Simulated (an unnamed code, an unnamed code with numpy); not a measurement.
Entries from a set of simulations; values are calculated unless marked as measured.

```
Band extrema and thermoelectric coefficients of Zn3CdTe4 (ordered alloy, x = 0.7
1.0
     6.22662    0.00000    0.00000
     0.00000    6.22662    0.00000
     0.00000    0.00000    6.22662
Zn Cd Te
3 1 4
Direct
  0.00000 0.00000 0.50000
  0.00000 0.50000 0.00000
  0.50000 0.00000 0.00000
  0.50000 0.50000 0.50000
  0.24031 0.24031 0.75969
  0.24031 0.75969 0.24031
  0.75969 0.24031 0.24031
  0.75969 0.75969 0.75969
# method: DFT r2SCAN, scalar-relativistic, plane waves, PAW; PAW set soft_1
# program: the unnamed code and the unnamed code with numpy post-processing
# settings of one run: cutoff 500 eV, 4×4×4 k-mesh, fixed occupations, PAW set soft 1
# cost: 6 runs, 79 s in all on 8 threads of INTEL XEON PLATINUM 8581C at 2.30GHz (Emerald Rapids), shared host (the runs of this entry)
# notes: The structure was built from a prototype and need not be the compound’s stable phase. The valence top is 3-fold degenerate, so holes have several branches whose masses depend on direction. Spin–orbit coupling, left out here, would split a branch off, which lowers the hole density of states and the p-type Seebeck coefficient. Semilocal functionals usually give gaps that are too small, and light masses that are too light along with them. Spin–orbit coupling is left out, which can shift and split bands of the heavier elements.
# gap: 1.531 eV, direct
# valence-band maximum: Γ
# conduction-band minimum: Γ
# electron masses (mₑ): 0.107, 0.107, 0.107
# hole masses along [100], from the top branch down (mₑ): 0.513, 0.513, 0.106
# hole masses along [111], from the top branch down (mₑ): 1.14, 1.14, 0.0863
# Seebeck coefficient at 300 K, p-type 1e19 cm⁻³ (x, y, z): 362, 362, 362 µV/K
```

[Launcher and loader lines and one remark on files are left out of these logs.]

[Logs are printed without paths, hosts, clocks, repeated set-up lines and the standing remarks that a program may print on its own settings, such as how far it seeks lower states.]

[Hosts, paths, dates, database ids (printed as entryN), source tags and the programs' standing remarks are cut or masked in the printed files.]
